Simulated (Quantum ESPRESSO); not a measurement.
# Complex bands of Li2O (antifluorite type) under compression and tension, part 2 of 4

How does squeezing or stretching Li2O (antifluorite type) change its quality as a tunnel barrier?

Quantum ESPRESSO 7.5; plane-wave DFT, PBE, GBRV ultrasoft pseudopotentials.

So far: The structure; Ground state, a = 4.371 Å.

## Step 3: Complex bands with pwcond.x, a = 4.371 Å

Level of this step: complex band structure by pwcond; plane-wave DFT, PBE, GBRV ultrasoft pseudopotentials (Quantum ESPRESSO).

ikind = 0 solves one period of the crystal for all kz, real and complex, at each energy and k across. ewind and epsproj trim the two-dimensional plane-wave basis; nz1 sets the subslabs.

The input, a0.cbs.in:

```
&inputcond
  outdir = './out'
  prefixl = 'a0.scf'
  band_file = 'a0.cbs'
  ikind = 0
  ewind = 4.0
  epsproj = 1e-05
  nz1 = 7
  energy0 = 7.02
  denergy = -0.27
/
3
  0.00000000 0.00000000 1.00000000
  0.50000000 0.00000000 1.00000000
  0.50000000 0.50000000 1.00000000
31
```

Command:

```
$ OMP_NUM_THREADS=1 mpirun -n 2 pwcond.x -in a0.cbs.in > a0.cbs.out
```

The log of the run:

```text
[banner, memory and clock lines left out]
Program PWCOND v.7.5 starts

          URL

     ./out/a0.scf.save/

     IMPORTANT: XC functional enforced from input :
     Exchange-correlation= PBE
                           (   1   4   3   4   0   0   0)
     Any further DFT definition will be discarded
     Please, verify this is what you really want

     Check: negative core charge=   -0.000003
     Reading collected, re-writing distributed wavefunctions

===== INPUT FILE containing the left lead =====

     GEOMETRY:

     lattice parameter (alat)  =       5.8407  a.u.
     the volume                =     281.7793 (a.u.)^3
     the cross section         =      34.1137 (a.u.)^2
     l of the unit cell        =       1.4142 (alat)
     number of atoms/cell      =            6
     number of atomic types    =            2

     crystal axes: (cart. coord. in units of alat)
               a(1) = (  1.0000  0.0000  0.0000 )
               a(2) = (  0.0000  1.0000  0.0000 )
               a(3) = (  0.0000  0.0000  1.4142 )

   Cartesian axes

     site n.     atom                  positions (alat units)
          1        O      tau(  1)=(  0.0000  0.0000  1.4142  )
          2        Li     tau(  2)=(  0.5000  0.0000  0.3536  )
          3        Li     tau(  3)=(  0.0000  0.5000  0.3536  )
          4        O      tau(  4)=(  0.5000  0.5000  0.7071  )
          5        Li     tau(  5)=(  0.5000  0.0000  1.0607  )
          6        Li     tau(  6)=(  0.0000  0.5000  1.0607  )

     nr1s                      =           24
     nr2s                      =           24
     nr3s                      =           36
     nr1sx                     =           24
     nr2sx                     =           24
     nr3sx                     =           36
     nr1                       =           27
     nr2                       =           27
     nr3                       =           40
     nr1x                      =           27
     nr2x                      =           27
     nr3x                      =           40

 _______________________________
  Radii of nonlocal spheres:

     type       ibeta     ang. mom.          radius (alat units)
       O          1         0                    0.2145
       O          2         0                    0.2145
       O          3         1                    0.2145
       O          4         1                    0.2145
       O          5         2                    0.2145
       Li         1         0                    0.3452
       Li         2         0                    0.3452
       Li         3         0                    0.3452
       Li         4         1                    0.3452
       Li         5         1                    0.3452
----- General information -----

----- Complex band structure calculation -----

     nrx                       =           24
     nry                       =           24
     nz1                       =            7

     energy0               =         7.0E+00
     denergy               =        -2.7E-01
     nenergy               =         31
     ecut2d                =         4.0E+01
     ewind                 =         4.0E+00
     epsproj               =         1.0E-05

     number of k_|| points=    3
                       cryst. coord.
        k(    1) = (   0.0000000   0.0000000), wk =   0.3333333
        k(    2) = (   0.5000000   0.0000000), wk =   0.3333333
        k(    3) = (   0.5000000   0.5000000), wk =   0.3333333
----- Information about left lead -----

     nocros                   =           13
     noins                    =           49
     norb                     =           75
     norbf                    =           75
     nrz                      =           36

      iorb      type   ibeta   ang. mom.   m       position (alat)
        1        1       1        0        1   taunew(   1)=(  0.0000  0.0000  0.0000)
        2        1       2        0        1   taunew(   2)=(  0.0000  0.0000  0.0000)
        3        1       3        1        1   taunew(   3)=(  0.0000  0.0000  0.0000)
        4        1       3        1        2   taunew(   4)=(  0.0000  0.0000  0.0000)
        5        1       3        1        3   taunew(   5)=(  0.0000  0.0000  0.0000)
        6        1       4        1        1   taunew(   6)=(  0.0000  0.0000  0.0000)
        7        1       4        1        2   taunew(   7)=(  0.0000  0.0000  0.0000)
        8        1       4        1        3   taunew(   8)=(  0.0000  0.0000  0.0000)
        9        1       5        2        1   taunew(   9)=(  0.0000  0.0000  0.0000)
       10        1       5        2        2   taunew(  10)=(  0.0000  0.0000  0.0000)
       11        1       5        2        3   taunew(  11)=(  0.0000  0.0000  0.0000)
       12        1       5        2        4   taunew(  12)=(  0.0000  0.0000  0.0000)
       13        1       5        2        5   taunew(  13)=(  0.0000  0.0000  0.0000)
       14        2       1        0        1   taunew(  14)=(  0.5000  0.0000  0.3536)
       15        2       2        0        1   taunew(  15)=(  0.5000  0.0000  0.3536)
       16        2       3        0        1   taunew(  16)=(  0.5000  0.0000  0.3536)
       17        2       4        1        1   taunew(  17)=(  0.5000  0.0000  0.3536)
       18        2       4        1        2   taunew(  18)=(  0.5000  0.0000  0.3536)
       19        2       4        1        3   taunew(  19)=(  0.5000  0.0000  0.3536)
       20        2       5        1        1   taunew(  20)=(  0.5000  0.0000  0.3536)
       21        2       5        1        2   taunew(  21)=(  0.5000  0.0000  0.3536)
       22        2       5        1        3   taunew(  22)=(  0.5000  0.0000  0.3536)
       23        2       1        0        1   taunew(  23)=(  0.0000  0.5000  0.3536)
       24        2       2        0        1   taunew(  24)=(  0.0000  0.5000  0.3536)
       25        2       3        0        1   taunew(  25)=(  0.0000  0.5000  0.3536)
       26        2       4        1        1   taunew(  26)=(  0.0000  0.5000  0.3536)
       27        2       4        1        2   taunew(  27)=(  0.0000  0.5000  0.3536)
       28        2       4        1        3   taunew(  28)=(  0.0000  0.5000  0.3536)
       29        2       5        1        1   taunew(  29)=(  0.0000  0.5000  0.3536)
       30        2       5        1        2   taunew(  30)=(  0.0000  0.5000  0.3536)
       31        2       5        1        3   taunew(  31)=(  0.0000  0.5000  0.3536)
       32        1       1        0        1   taunew(  32)=(  0.5000  0.5000  0.7071)
       33        1       2        0        1   taunew(  33)=(  0.5000  0.5000  0.7071)
[...]
45        2       1        0        1   taunew(  45)=(  0.5000  0.0000  1.0607)
       46        2       2        0        1   taunew(  46)=(  0.5000  0.0000  1.0607)
       47        2       3        0        1   taunew(  47)=(  0.5000  0.0000  1.0607)
       48        2       4        1        1   taunew(  48)=(  0.5000  0.0000  1.0607)
       49        2       4        1        2   taunew(  49)=(  0.5000  0.0000  1.0607)
       50        2       4        1        3   taunew(  50)=(  0.5000  0.0000  1.0607)
       51        2       5        1        1   taunew(  51)=(  0.5000  0.0000  1.0607)
       52        2       5        1        2   taunew(  52)=(  0.5000  0.0000  1.0607)
       53        2       5        1        3   taunew(  53)=(  0.5000  0.0000  1.0607)
       54        2       1        0        1   taunew(  54)=(  0.0000  0.5000  1.0607)
       55        2       2        0        1   taunew(  55)=(  0.0000  0.5000  1.0607)
       56        2       3        0        1   taunew(  56)=(  0.0000  0.5000  1.0607)
       57        2       4        1        1   taunew(  57)=(  0.0000  0.5000  1.0607)
       58        2       4        1        2   taunew(  58)=(  0.0000  0.5000  1.0607)
       59        2       4        1        3   taunew(  59)=(  0.0000  0.5000  1.0607)
       60        2       5        1        1   taunew(  60)=(  0.0000  0.5000  1.0607)
       61        2       5        1        2   taunew(  61)=(  0.0000  0.5000  1.0607)
       62        2       5        1        3   taunew(  62)=(  0.0000  0.5000  1.0607)
       63        1       1        0        1   taunew(  63)=(  0.0000  0.0000  1.4142)
       64        1       2        0        1   taunew(  64)=(  0.0000  0.0000  1.4142)
       65        1       3        1        1   taunew(  65)=(  0.0000  0.0000  1.4142)
       66        1       3        1        2   taunew(  66)=(  0.0000  0.0000  1.4142)
       67        1       3        1        3   taunew(  67)=(  0.0000  0.0000  1.4142)
       68        1       4        1        1   taunew(  68)=(  0.0000  0.0000  1.4142)
       69        1       4        1        2   taunew(  69)=(  0.0000  0.0000  1.4142)
       70        1       4        1        3   taunew(  70)=(  0.0000  0.0000  1.4142)
       71        1       5        2        1   taunew(  71)=(  0.0000  0.0000  1.4142)
       72        1       5        2        2   taunew(  72)=(  0.0000  0.0000  1.4142)
       73        1       5        2        3   taunew(  73)=(  0.0000  0.0000  1.4142)
       74        1       5        2        4   taunew(  74)=(  0.0000  0.0000  1.4142)
       75        1       5        2        5   taunew(  75)=(  0.0000  0.0000  1.4142)
    k slab    z(k)  z(k+1)     crossing(iorb=1,norb)
    1   0.0000 0.0393 0.0393   111111111111111111111111111111100000000000000000000000000000000000000000000
    2   0.0393 0.0786 0.0393   111111111111111111111111111111100000000000000000000000000000000000000000000
    3   0.0786 0.1179 0.0393   111111111111111111111111111111100000000000000000000000000000000000000000000
    4   0.1179 0.1571 0.0393   111111111111111111111111111111100000000000000000000000000000000000000000000
    5   0.1571 0.1964 0.0393   111111111111111111111111111111100000000000000000000000000000000000000000000
    6   0.1964 0.2357 0.0393   111111111111111111111111111111100000000000000000000000000000000000000000000
    7   0.2357 0.2750 0.0393   000000000000011111111111111111100000000000000000000000000000000000000000000
    8   0.2750 0.3143 0.0393   000000000000011111111111111111100000000000000000000000000000000000000000000
    9   0.3143 0.3536 0.0393   000000000000011111111111111111100000000000000000000000000000000000000000000
   10   0.3536 0.3928 0.0393   000000000000011111111111111111100000000000000000000000000000000000000000000
   11   0.3928 0.4321 0.0393   000000000000011111111111111111100000000000000000000000000000000000000000000
   12   0.4321 0.4714 0.0393   000000000000011111111111111111100000000000000000000000000000000000000000000
   13   0.4714 0.5107 0.0393   000000000000011111111111111111111111111111110000000000000000000000000000000
   14   0.5107 0.5500 0.0393   000000000000011111111111111111111111111111110000000000000000000000000000000
   15   0.5500 0.5893 0.0393   000000000000011111111111111111111111111111110000000000000000000000000000000
   16   0.5893 0.6285 0.0393   000000000000011111111111111111111111111111110000000000000000000000000000000
   17   0.6285 0.6678 0.0393   000000000000011111111111111111111111111111110000000000000000000000000000000
   18   0.6678 0.7071 0.0393   000000000000011111111111111111111111111111110000000000000000000000000000000
   19   0.7071 0.7464 0.0393   000000000000000000000000000000011111111111111111111111111111110000000000000
   20   0.7464 0.7857 0.0393   000000000000000000000000000000011111111111111111111111111111110000000000000
   21   0.7857 0.8250 0.0393   000000000000000000000000000000011111111111111111111111111111110000000000000
   22   0.8250 0.8642 0.0393   000000000000000000000000000000011111111111111111111111111111110000000000000
   23   0.8642 0.9035 0.0393   000000000000000000000000000000011111111111111111111111111111110000000000000
   24   0.9035 0.9428 0.0393   000000000000000000000000000000011111111111111111111111111111110000000000000
   25   0.9428 0.9821 0.0393   000000000000000000000000000000000000000000001111111111111111110000000000000
   26   0.9821 1.0214 0.0393   000000000000000000000000000000000000000000001111111111111111110000000000000
   27   1.0214 1.0607 0.0393   000000000000000000000000000000000000000000001111111111111111110000000000000
   28   1.0607 1.0999 0.0393   000000000000000000000000000000000000000000001111111111111111110000000000000
   29   1.0999 1.1392 0.0393   000000000000000000000000000000000000000000001111111111111111110000000000000
   30   1.1392 1.1785 0.0393   000000000000000000000000000000000000000000001111111111111111110000000000000
   31   1.1785 1.2178 0.0393   000000000000000000000000000000000000000000001111111111111111111111111111111
   32   1.2178 1.2571 0.0393   000000000000000000000000000000000000000000001111111111111111111111111111111
   33   1.2571 1.2964 0.0393   000000000000000000000000000000000000000000001111111111111111111111111111111
   34   1.2964 1.3356 0.0393   000000000000000000000000000000000000000000001111111111111111111111111111111
   35   1.3356 1.3749 0.0393   000000000000000000000000000000000000000000001111111111111111111111111111111
   36   1.3749 1.4142 0.0393   000000000000000000000000000000000000000000001111111111111111111111111111111
 ngper, shell number =          109          18
 ngper, n2d =          109          81
---  E-Ef =    7.0200000  k =    0.0000000   0.0000000
---  ie =          1  ik =          1
 Nchannels of the left tip =            2
 Right moving states:
   k1(2pi/a)   k2(2pi/a)   E-Ef (eV)
   0.2520322   0.0000000   7.0200000
  -0.4986725   0.0000000   7.0200000
 Left moving states:
   k1(2pi/a)   k2(2pi/a)   E-Ef (eV)
  -0.2520321   0.0000000   7.0200000
   0.4986723   0.0000000   7.0200000

---  E-Ef =    6.7500000  k =    0.0000000   0.0000000
---  ie =          2  ik =          1
 Nchannels of the left tip =            2
 Right moving states:
   k1(2pi/a)   k2(2pi/a)   E-Ef (eV)
   0.1341342   0.0000000   6.7500000
   0.4273255   0.0000000   6.7500000
 Left moving states:
   k1(2pi/a)   k2(2pi/a)   E-Ef (eV)
  -0.1341341   0.0000000   6.7500000
  -0.4273256   0.0000000   6.7500000
[... further energies and points left out ...]
---  E-Ef =   -0.8100000  k =    0.5000000   0.5000000
---  ie =         30  ik =          3
 Nchannels of the left tip =            0
 Right moving states:
   k1(2pi/a)   k2(2pi/a)   E-Ef (eV)
 Left moving states:
   k1(2pi/a)   k2(2pi/a)   E-Ef (eV)

---  E-Ef =   -1.0800000  k =    0.5000000   0.5000000
---  ie =         31  ik =          3
 Nchannels of the left tip =            0
 Right moving states:
   k1(2pi/a)   k2(2pi/a)   E-Ef (eV)
 Left moving states:
   k1(2pi/a)   k2(2pi/a)   E-Ef (eV)

Note: The following floating-point exceptions are signalling: IEEE_UNDERFLOW_FLAG IEEE_DENORMAL
Note: The following floating-point exceptions are signalling: IEEE_UNDERFLOW_FLAG IEEE_DENORMAL
```

Elapsed: 32 s, on 2 MPI ranks of Intel Xeon Platinum 8488C (Sapphire Rapids), shared host; peak memory 0.13 GiB.

This step gave:

| Item | Value |
| --- | --- |
| peak of the smallest κ at the zone centre | 0.549 Å⁻¹ |
| energy of the peak at the zone centre | 2.97 eV |

K across = (0, 0) in the cell's reciprocal vectors; values within 0.0025 1/Å of each other count once, columns are sorted by size at each energy, a dash where no further value was kept. Im kz of the slowest decaying states against energy, zero at the highest filled level of the SCF mesh:

| energy (eV) | decay 1 (Å⁻¹) | decay 2 (Å⁻¹) | decay 3 (Å⁻¹) |
| --- | --- | --- | --- |
| -1.08 | 0.797 | 1.59 | 1.89 |
| -0.81 | 0.805 | 1.58 | 1.88 |
| -0.27 | 0.804 | 1.55 | 1.87 |
| 0.00 | 0.012 | 0.798 | 1.54 |
| 0.54 | 0.343 | 0.442 | 0.78 |
| 0.81 | 0.401 | 0.527 | 0.768 |
| 1.35 | 0.476 | 0.645 | 0.738 |
| 1.62 | 0.5 | 0.69 | 0.721 |
| 1.89 | 0.518 | 0.701 | 0.727 |
| 2.43 | 0.541 | 0.658 | 0.788 |
| 2.70 | 0.546 | 0.633 | 0.813 |
| 3.24 | 0.548 | 0.576 | 0.854 |
| 3.51 | 0.543 | 0.872 | 1.34 |
| 4.05 | 0.465 | 0.529 | 0.901 |
| 4.32 | 0.418 | 0.516 | 0.913 |
| 4.59 | 0.362 | 0.5 | 0.924 |
| 5.13 | 0.189 | 0.457 | 0.943 |
| 5.40 | 0.427 | 0.951 | 1.22 |
| 5.94 | 0.342 | 0.965 | 1.18 |
| 6.21 | 0.276 | 0.97 | 1.16 |
| 6.75 | 0.981 | 1.12 | 1.43 |
| 7.02 | 0.986 | 1.09 | 1.39 |

K across = (1/2, 0) in the cell's reciprocal vectors; values within 0.0025 1/Å of each other count once, columns are sorted by size at each energy, a dash where no further value was kept. The Im kz of the slowest decaying states by energy, zero at the highest filled level of the SCF mesh:

| energy (eV) | decay 1 (Å⁻¹) | decay 2 (Å⁻¹) | decay 3 (Å⁻¹) |
| --- | --- | --- | --- |
| -1.08 | 0.947 | 1.60 | 2.08 |
| -0.81 | 0.76 | 0.764 | 1.59 |
| -0.54 | 0.028 | 0.046 | 0.082 |
| -0.27 | 0.307 | 0.31 | 0.766 |
| 0.00 | 0.423 | 0.9 | - |
| 0.27 | 0.507 | 0.973 | - |
| 0.54 | 0.575 | 1.02 | - |
| 0.81 | 0.633 | 1.05 | - |
| 1.08 | 0.684 | 1.08 | 1.5 |
| 1.35 | 0.731 | 1.09 | 1.49 |
| 1.62 | 0.774 | 1.11 | - |
| 1.89 | 0.816 | 1.11 | 1.45 |
| 2.16 | 0.857 | 1.12 | 1.43 |
| 2.43 | 0.898 | 1.12 | 1.41 |
| 2.70 | 0.939 | 0.942 | 1.12 |
| 3.24 | 1.03 | 1.03 | 1.12 |
| 3.51 | 1.08 | 1.08 | 1.12 |
| 3.78 | 1.11 | 1.13 | 1.14 |
| 4.05 | 1.11 | 1.18 | 1.18 |
| 4.32 | 1.10 | 1.12 | 1.12 |
| 4.59 | 1.06 | 1.06 | 1.09 |
| 4.86 | 1.01 | 1.01 | 1.08 |
| 5.13 | 0.956 | 0.959 | 1.07 |
| 5.40 | 0.907 | 0.91 | 1.06 |
| 5.67 | 0.86 | 1.05 | 1.35 |
| 5.94 | 0.815 | 1.03 | 1.33 |
| 6.21 | 0.77 | 1.02 | 1.31 |
| 6.48 | 0.725 | 1.01 | 1.29 |
| 6.75 | 0.679 | 0.992 | 1.26 |
| 7.02 | 0.632 | 0.976 | 1.24 |

K across = (1/2, 1/2) in the cell's reciprocal vectors; values within 0.0025 1/Å of each other count once, columns are sorted by size at each energy, a dash where no further value was kept. Im kz of the slowest decaying states against energy, zero at the highest filled level of the SCF mesh:

| energy (eV) | decay 1 (Å⁻¹) | decay 2 (Å⁻¹) | decay 3 (Å⁻¹) |
| --- | --- | --- | --- |
| -1.08 | 0.371 | 1.19 | 2.48 |
| -0.81 | 0.417 | 1.26 | 2.46 |
| -0.27 | 0.471 | 1.35 | 2.43 |
| 0.00 | 0.487 | 1.38 | 2.42 |
| 0.54 | 0.504 | 1.42 | 2.38 |
| 0.81 | 0.507 | 1.44 | 2.37 |
| 1.35 | 0.505 | 1.46 | 2.33 |
| 1.62 | 0.5 | 1.47 | 2.31 |
| 1.89 | 0.493 | 1.47 | 2.30 |
| 2.43 | 0.472 | 1.48 | 2.26 |
| 2.70 | 0.458 | 1.49 | 2.24 |
| 3.24 | 0.423 | 1.49 | 2.21 |
| 3.51 | 0.401 | 1.49 | 2.19 |
| 4.05 | 0.346 | 1.49 | 2.15 |
| 4.32 | 0.312 | 1.49 | 2.13 |
| 4.59 | 0.27 | 1.48 | 2.11 |
| 5.13 | 0.141 | 1.48 | 2.07 |
| 5.40 | 1.47 | 2.05 | 2.37 |
| 5.94 | 1.46 | 2.01 | 2.34 |
| 6.21 | 1.46 | 1.99 | 2.32 |
| 6.75 | 1.45 | 1.95 | 2.29 |
| 7.02 | 1.44 | 1.92 | 2.28 |

## Step 4: SCF with pw.x, a = 4.511 Å

The input, a1.scf.in:

```
&control
  prefix = 'a1.scf'
  outdir = './out'
  pseudo_dir = './pseudo'
  calculation = 'scf'
  tprnfor = .true.
/
&system
  ibrav = 0
  nat = 6
  ntyp = 2
  ecutwfc = 40
  ecutrho = 200
  occupations = 'fixed'
  nbnd = 16
/
&electrons
  conv_thr = 1e-09
  mixing_beta = 0.6
  electron_maxstep = 120
/
ATOMIC_SPECIES
  O   15.9990  o_pbe_v1.2.uspp.F.UPF
  Li  6.9400  li_pbe_v1.4.uspp.F.UPF
CELL_PARAMETERS angstrom
  3.18975868993252 0.00000000000000 0.00000000000000
  0.00000000000000 3.18975868993252 0.00000000000000
  0.00000000000000 0.00000000000000 4.51100000000000
ATOMIC_POSITIONS crystal
  O   0.000000000000 0.000000000000 0.000000000000
  Li  0.500000000000 0.000000000000 0.250000000000
  Li  0.000000000000 0.500000000000 0.250000000000
  O   0.500000000000 0.500000000000 0.500000000000
  Li  0.500000000000 0.000000000000 0.750000000000
  Li  0.000000000000 0.500000000000 0.750000000000
K_POINTS automatic
  8 8 6 0 0 0
```

Command:

```
$ OMP_NUM_THREADS=1 mpirun -n 2 pw.x -nk 2 -in a1.scf.in > a1.scf.out
```

The log of the run:

```text
[banner, memory and clock lines left out]
Program PWSCF v.7.5 starts
[...]
Message from routine setup:
[...]
number of electrons       =        24.00
     number of Kohn-Sham states=           16
     kinetic-energy cutoff     =      40.0000  Ry
     charge density cutoff     =     200.0000  Ry
[...]
number of k points=    60
[...]
Dense  grid:    14735 G-vectors     FFT dimensions: (  27,  27,  40)
[...]
Starting wfcs are   28 randomized atomic wfcs
[...]
estimated scf accuracy    <       0.18804735 Ry
[...]
estimated scf accuracy    <       0.02676632 Ry
[...]
estimated scf accuracy    <       0.00312562 Ry
[...]
estimated scf accuracy    <       0.00005847 Ry
[...]
estimated scf accuracy    <       0.00007008 Ry
[...]
estimated scf accuracy    <       0.00000813 Ry
[...]
estimated scf accuracy    <       0.00000329 Ry
[...]
estimated scf accuracy    <       0.00000001 Ry
[...]
estimated scf accuracy    <       0.00000002 Ry
[...]
highest occupied, lowest unoccupied level (ev):     3.2841    8.4249
!    total energy              =    -123.00548052 Ry
     estimated scf accuracy    <          3.1E-10 Ry
[...]
one-electron contribution =     -47.67102093 Ry
     hartree contribution      =      29.78433413 Ry
     xc contribution           =     -28.88322458 Ry
     ewald contribution        =     -76.23556914 Ry
     convergence has been achieved in  10 iterations
[...]
Total force =     0.000039     Total SCF correction =     0.000001
[...]
```

It took 8.9 s on 2 MPI ranks; peak memory 0.16 GiB; 18 s of CPU time.

Read from the output:

| Quantity | Value |
| --- | --- |
| free energy | -1673.5748 eV |
| valence top, on the run's zero | 3.284 eV |
| conduction bottom, on the run's zero | 8.425 eV |
| gap by band count | 5.141 eV |

[end of part 2 of 4]

[Logs are printed without paths, hosts, clocks, repeated set-up lines and the standing remarks that a program may print on its own settings, such as how far it seeks lower states.]

[Hosts, paths, dates, database ids (printed as entryN), source tags and the programs' standing remarks are cut or masked in the printed files.]

[Maps of the electrostatic potential energy from the unnamed code leave out the sawtooth potential of an applied field or a dipole correction, so their vacuum need not be flat; planar profiles and work functions include it.]
